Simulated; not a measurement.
## Puckered GeS bilayer (AA) in a perpendicular field

Wanted: the out-of-plane response of the puckered GeS bilayer (AA). A positive field points along +c.

Program: an electronic-structure code. Level of theory: plane-wave DFT, PBE-D3(BJ), built-in PAW, in the first sound run; inputs show where later runs differ. Results are calculated unless marked as measured.

Report form: the programs' logs are mostly left out.

## (1) The starting structure

The cell holds 8 atoms: 4 Ge and 4 S. Cell: a = 4.470 Å, b = 3.670 Å, c = 46.780 Å, α = 90.0°, β = 90.0°, γ = 90.0°. Regions: layer 1: puckered GeS, 4 atoms (2 Ge and 2 S); layer 2: puckered GeS, 4 atoms (2 Ge and 2 S). Vacuum lies along c.

## (2) Relaxing the slab

The starting cell is a guess, so the in-plane lattice and the atoms are relaxed first, with the slab cut off from its images along the normal.

The input, input.yaml:

```yaml
crystal:
  lattice:
    - [4.47, 0.0, 0.0]
    - [0.0, 3.67, 0.0]
    - [0.0, 0.0, 46.7799999985]
  atoms:
    - { symbol: Ge, position: [0.06, 0.0, 0.4157759727] }
    - { symbol: S, position: [0.44, 0.5, 0.4179136383] }
    - { symbol: S, position: [0.94, 0.0, 0.4657973493] }
    - { symbol: Ge, position: [0.56, 0.5, 0.467935015] }
    - { symbol: Ge, position: [0.06, 0.0, 0.532064985] }
    - { symbol: S, position: [0.44, 0.5, 0.5342026507] }
    - { symbol: S, position: [0.94, 0.0, 0.5820863617] }
    - { symbol: Ge, position: [0.56, 0.5, 0.5842240273] }
  periodic: [true, true, false]
kpoints:
  mp_grid: { grid: [8, 8, 1] }
hamiltonian:
  xc: pbe
  dispersion: d3bj
scf:
  occupations: { method: fermi_dirac, width: 0.05 }
  convergence: { dr2_threshold: 1.0e-09 }
relax:
  f_tol: 0.004
  max_steps: 90
  cell: {}
output:
  write_potential: true
  write_density: true
  volumetric_format: npy
```

Launch:

```console
> dft run input.yaml --threads 4 --pin off --max-ram 6144MiB --backend cpu --events-out ev --progress --plain --runs-dir out
```

The job ended after 2.8 min (4 threads of Intel Xeon Platinum 8488C (Sapphire Rapids), shared host; peak memory 1.5 GiB; 11 min of CPU time).

Relaxation path:

```
step  energy less that of the first step (eV)  largest force component (eV/Å)  volume (Å³)
   1                                   0.0000                          0.2300       767.42
   2                                  -0.0898                          0.1454       751.34
   3                                  -0.0955                          0.0936       723.78
   4                                  -0.1158                          0.0439       739.36
   5                                  -0.1171                          0.0205       738.08
   6                                  -0.1187                          0.0382       736.17
   7                                  -0.1198                          0.0070       736.32
   8                                  -0.1200                          0.0055       735.77
   9                                  -0.1200                          0.0075       735.97
  10                                  -0.1200                          0.0004       735.97
 11*                                  -0.1192                          0.0005       735.97
```

Relaxation steps marked * repeat the geometry before them on a plane-wave basis chosen anew for their cell, so energy and pressure can jump there. Relaxation step 9 was tried and not accepted.

The run keeps the 4 symmetry operations that it works with, so distortions that break them were not tested.

```
cell as run  before  after  change
      a (Å)   4.470  4.245  -5.0 %
      b (Å)   3.670  3.706  +1.0 %
```

The atoms that moved most (Å, along periodic axes as changes of fractional coordinates times the final cell, across vacuum about the mean position):

```
atom      dx     dy      dz  length
 Ge8  -0.012  0.000   0.185   0.186
 Ge1  -0.012  0.000  -0.185   0.186
  S3   0.023  0.000  -0.142   0.144
  S6   0.023  0.000   0.142   0.144
  S7   0.017  0.000   0.133   0.134
  S2   0.017  0.000  -0.133   0.134
 Ge4  -0.028  0.000  -0.083   0.087
 Ge5  -0.028  0.000   0.083   0.087
```

The lattice constant a goes from 4.470 to 4.245 Å.

## (3) Single point, field 0

A sawtooth potential applies the field, turning back in the middle of the vacuum. With the dipole correction the typed value is the field outside the slab. The induced dipole is small, so the SCF threshold is tight.

The cell differs from the one that the last finished run ended in (c 46.780 → 26.250 Å).

The input, input.yaml:

```yaml
crystal:
  lattice:
    - [4.24509882, 0.0, 0.0]
    - [0.0, 3.7060796184, 0.0]
    - [0.0, 0.0, 26.2504347171]
  atoms:
    - { symbol: Ge, position: [0.0572393772, 0.0, 0.342851465] }
    - { symbol: S, position: [0.4438945263, 0.5, 0.3486474688] }
    - { symbol: S, position: [0.9454636978, 0.0, 0.4336382788] }
    - { symbol: Ge, position: [0.5534023986, 0.5, 0.4397019891] }
    - { symbol: Ge, position: [0.0534023986, 0.0, 0.5602980109] }
    - { symbol: S, position: [0.4454636978, 0.5, 0.5663617212] }
    - { symbol: S, position: [0.9438945263, 0.0, 0.6513525312] }
    - { symbol: Ge, position: [0.5572393772, 0.5, 0.657148535] }
kpoints:
  mp_grid: { grid: [10, 12, 1] }
  band_path:
    path:
      - [0, 0, 0]
      - [0.5, 0, 0]
      - [0.5, 0.5, 0]
      - [0, 0, 0]
      - [0, 0.5, 0]
      - [0.5, 0.5, 0]
    npoints: 16
hamiltonian:
  xc: pbe
  dispersion: d3bj
scf:
  occupations: { method: fermi_dirac, width: 0.02585 }
  convergence: { dr2_threshold: 1.0e-10 }
efield:
  axis: 3
  dipole_correction: true
  ramp_position: 0.97
  ramp_width: 0.06
  amplitude: 0
output:
  dos: { projected: true, e_range: [-6, 5] }
  bader: true
  write_potential: true
  write_density: true
  volumetric_format: npy
  elf: true
```

Wall time 44 s (4 threads); peak memory 1.6 GiB.

Numbers from this step:

* gap on the k-mesh: 1.315 eV
* dipole along the normal: -1.09e-6 e·Å
* gap along the path: 1.318 eV
* smallest direct gap along the path: 1.402 eV
* ionisation energy, upper face: 4.823 eV
* electron affinity, upper face: 3.505 eV
* gap, the smaller of path and mesh: 1.315 eV

Running mean over a fixed 2.8 Å (it still follows the layers) of the planar mean; the ramp of the sawtooth is left out. The electron's electrostatic potential energy less the Fermi level by z:

```
z (Å)  electron's electrostatic potential energy less the Fermi level (eV)
  3.5                                                                 4.16
  4.0                                                                 4.16
  4.5                                                                 4.16
  5.0                                                                 4.15
  5.5                                                                 4.15
  6.0                                                                 4.11
  6.5                                                                 3.95
  7.0                                                                 3.28
  7.5                                                                 1.28
  8.0                                                                -1.30
  8.5                                                                -3.05
  9.0                                                                -3.66
  9.5                                                                -4.41
 10.0                                                                -5.50
 10.5                                                                -5.58
 11.0                                                                -4.56
 11.5                                                                -3.80
 12.0                                                                -3.33
 12.5                                                                -2.07
 13.0                                                               -0.897
 13.5                                                                -1.34
 14.0                                                                -2.83
 14.5                                                                -3.60
 15.0                                                                -4.07
 15.5                                                                -5.14
 16.0                                                                -5.69
 16.5                                                                -5.03
 17.0                                                                -3.94
 17.5                                                                -3.43
 18.0                                                                -2.36
 18.5                                                              -0.0312
 19.0                                                                 2.44
 19.5                                                                 3.73
 20.0                                                                 4.06
 20.5                                                                 4.13
 21.0                                                                 4.15
 21.5                                                                 4.15
 22.0                                                                 4.16
 22.5                                                                 4.16
 23.0                                                                 4.16
```

The density of states has structure finer than the step of the table below, so its rows give means over 0.25 eV, whole bins alone (the curve runs from -6 to 1.88 eV). Peaks (eV: height): -4.260: 9.38, -3.850: 6.45, -3.220: 7.13, -2.860: 9.52, -2.690: 6.94, -1.860: 9.41, -1.450: 8.09.

The density of states by energy, zero at the Fermi level of the run, which the smearing sets inside the gap; means over each step:

energy (eV), density of states (states/eV a cell) and a bar:
```
    -5.75       0.33 #
    -5.50       2.92 ############
    -5.25       3.94 ################
    -5.00       3.60 ##############
    -4.75       4.05 ################
    -4.50       5.76 #######################
    -4.25       7.58 ##############################
    -4.00       5.48 ######################
    -3.75       5.50 ######################
    -3.50       5.52 ######################
    -3.25       6.48 ##########################
    -3.00       7.01 ############################
    -2.75       6.07 ########################
    -2.50       2.34 #########
    -2.25       2.19 #########
    -2.00       4.99 ####################
    -1.75       6.52 ##########################
    -1.50       6.74 ###########################
    -1.25       3.46 ##############
    -1.00       4.03 ################
    -0.75       1.29 #####
    -0.50       0.00 
    -0.25       0.00 
     0.00       0.00 
     0.25       0.00 
     0.50       0.00 
     0.75       0.95 ####
     1.00       2.77 ###########
     1.25       3.63 ##############
     1.50       3.89 ###############
     1.75       5.33 #####################
```

Projected DOS per atom over height of the atomic layer and energy from the Fermi level. Layers: GeS GeS GeS GeS from below.

Ten even steps from '0' (0.00 states/eV) to '9' (0.89 states/eV), each cell a mean:
```
6776
5555
3333
0000
0000
0000
0000
2222
5555
9779
8998
3223
5445
9889
8998
7777
8778
9999
5665
5555
3443
0000
```
Columns: height of the atomic layer (Å) from 9.08 to 17.2 (not evenly spaced); rows upwards: energy from the Fermi level (eV) from -5.96 to 1.87.

The electronic bands at the labelled points (eV, zero at the Fermi level of the run, which the smearing sets inside the gap):

```
  point  band 37  band 38  band 39  band 40  band 41  band 42  band 43  band 44
      Γ    -2.46    -2.45    -1.35    -0.70     0.70     1.81     2.09     2.22
halfway    -1.94    -1.32    -1.28    -1.19     1.13     1.59     1.82     2.21
      X    -1.06    -1.06    -1.02    -1.02     1.34     1.34     1.45     1.45
halfway    -2.01    -2.01    -1.69    -1.69     2.13     2.13     2.86     2.86
      S    -2.69    -2.69    -1.85    -1.85     2.61     2.61     2.76     2.76
halfway    -2.05    -1.85    -1.44    -0.97     1.22     1.76     1.92     2.15
      Γ    -2.46    -2.45    -1.35    -0.70     0.70     1.81     2.09     2.22
halfway    -1.84    -1.82    -1.60    -0.96     1.06     1.42     1.61     2.20
      Y    -1.81    -1.81    -1.45    -1.45     0.89     0.89     1.22     1.22
halfway    -2.40    -2.40    -1.76    -1.76     1.78     1.78     2.33     2.33
      S    -2.69    -2.69    -1.85    -1.85     2.61     2.61     2.76     2.76
```

Valence density in the ca plane at fractional y = 0.000, with atoms of Ge and S within 0.2 Å of it. It is the smooth field of the valence electrons, not physical close to the nuclei.

Ten steps, logarithmic in the rise over the least value, from '0' (0 e/Å³) to '9' (37 e/Å³), each cell a mean:
```
00000000000000000001245321221122100124531122
00000000000000000000111111122221000011111122
00000000000000000000000000112211000000000012
00000000000000000000000000001100000000000001
00000000000000000000000000000000000000000000
00000000000000000000000000000000000000000000
00000000000000000000000000000000000000000000
00000000000000000000011100000000000001110000
00000000000000000000134210011110000013321001
00000000000000000001379621122221000147852112
00000000000000000001379731222222000148962122
```
Columns run along c (16.0 Å, from fractional 0.04 to 0.65 of the cell), rows up along a (4.2 Å). Atoms in or near the plane, at fractional coordinates: Ge at (0.34, 0.06), S at (0.43, 0.95), Ge at (0.56, 0.05).

ELF in the ca plane at fractional y = 0.000, with atoms of Ge and S within 0.2 Å of it. It is the smooth field of the valence electrons, not physical close to the nuclei.

Values, 6 rows by 16 columns, each cell a mean:
```
0.00 0.00 0.00 0.00 0.00 0.17 0.76 0.65 0.36 0.68 0.36 0.71 0.37 0.51 0.38 0.71
0.00 0.00 0.00 0.00 0.00 0.02 0.19 0.41 0.24 0.39 0.72 0.43 0.12 0.39 0.19 0.54
0.00 0.00 0.00 0.00 0.00 0.00 0.01 0.03 0.04 0.07 0.21 0.08 0.01 0.04 0.04 0.12
0.00 0.00 0.00 0.00 0.00 0.00 0.03 0.12 0.14 0.05 0.07 0.04 0.03 0.14 0.11 0.05
0.00 0.00 0.00 0.00 0.00 0.04 0.33 0.38 0.23 0.31 0.63 0.38 0.22 0.32 0.23 0.40
0.00 0.00 0.00 0.00 0.01 0.20 0.76 0.38 0.13 0.65 0.67 0.74 0.38 0.22 0.21 0.75
```
Columns run along c (16.0 Å, from fractional 0.04 to 0.65 of the cell), rows up along a (4.2 Å). Atoms in or near the plane, at fractional coordinates: Ge at (0.34, 0.06), S at (0.43, 0.95), Ge at (0.56, 0.05).

Electrostatic potential energy in the ca plane at fractional y = 0.000, with atoms of Ge and S within 0.2 Å of it. With pseudopotentials it is smooth inside the atoms' cores, unlike the true potential.

Ten even steps from '0' (-37 eV) to '9' (5 eV), each cell a mean:
```
99999999999999999998520257601106999741026850
99999999999999999999865688720027999976568861
99999999999999999999998999975578999998899987
99999999999999999999999999998899999999999999
99999999999999999999999999999999999999999999
99999999999999999999999999999999999999999999
99999999999999999999999999999999999999999999
99999999999999999999876789999999999987678999
99999999999999999998521268998899999852136898
99999999999999999997300037863368999620004885
99999999999999999997300037610017999620004760
```
Columns run along c (16.0 Å, from fractional 0.04 to 0.65 of the cell; values clipped at the 3rd and 97th percentile), rows up along a (4.2 Å). Atoms in or near the plane, at fractional coordinates: Ge at (0.34, 0.06), S at (0.43, 0.95), Ge at (0.56, 0.05).

The gap is 1.32 eV, with the valence edge 4.82 eV and the conduction edge 3.51 eV under the upper vacuum level.

## (4) Single point, field 0.1 V/Å

input.yaml, as its differences from that of step 3:

```diff
@@ -36,6 +36,4 @@
   ramp_width: 0.06
-  amplitude: 0
+  amplitude: 0.1
 output:
-  dos: { projected: true, e_range: [-6, 5] }
-  bader: true
   write_potential: true
@@ -43,2 +41 @@
   volumetric_format: npy
-  elf: true
```

Wall time 31 s (4 threads); peak memory 1.3 GiB.

The dipole is 0.0866 e·Å, and the gap 1.291 eV.

## (5) Atoms held, field -0.1 V/Å

input.yaml, as its differences from that of step 4:

```diff
@@ -36,3 +36,3 @@
   ramp_width: 0.06
-  amplitude: 0.1
+  amplitude: -0.1
 output:
```

Run time: 30 s. Hardware: 4 threads; peak memory 1.3 GiB; 2 min of CPU time.

The dipole is -0.0866 e·Å, and the gap 1.291 eV.

## (6) Single point, field 0.2 V/Å

input.yaml, as its differences from that of step 5:

```diff
@@ -36,3 +36,3 @@
   ramp_width: 0.06
-  amplitude: -0.1
+  amplitude: 0.2
 output:
```

It took 31 s on 4 threads; peak memory 1.3 GiB.

The dipole is 0.173 e·Å, and the gap 1.247 eV.

## (7) Single point, field -0.2 V/Å

input.yaml, as its differences from that of step 6:

```diff
@@ -36,3 +36,3 @@
   ramp_width: 0.06
-  amplitude: 0.2
+  amplitude: -0.2
 output:
```

Run time: 31 s. Hardware: 4 threads; peak memory 1.3 GiB; 2 min of CPU time.

The dipole is -0.173 e·Å, and the gap 1.247 eV.

## (8) Atoms held, field 0.35 V/Å

input.yaml, as its differences from that of step 7:

```diff
@@ -36,4 +36,6 @@
   ramp_width: 0.06
-  amplitude: -0.2
+  amplitude: 0.35
 output:
+  dos: { projected: true, e_range: [-6, 5] }
+  bader: true
   write_potential: true
@@ -41 +43,2 @@
   volumetric_format: npy
+  elf: true
```

It took 50 s on 4 threads; peak memory 1.5 GiB; 3.3 min of CPU time.

The dipole is 0.303 e·Å, and the gap 1.167 eV.

(Part 1 of 2 ends here.)

[Logs are printed without paths, hosts, clocks, repeated set-up lines and the standing remarks that a program may print on its own settings, such as how far it seeks lower states.]

[Hosts, paths, dates, database ids (printed as entryN), source tags and the programs' standing remarks are cut or masked in the printed files.]

[Maps of the electrostatic potential energy from the program leave out the sawtooth potential of an applied field or a dipole correction, so their vacuum need not be flat; planar profiles and work functions include it.]

[The density of states shown here was stored with 400 of the rows of the run's finer table, so its peaks can read low, often by over a quarter, or be missed, and its means over a window can be off by a tenth or more.]
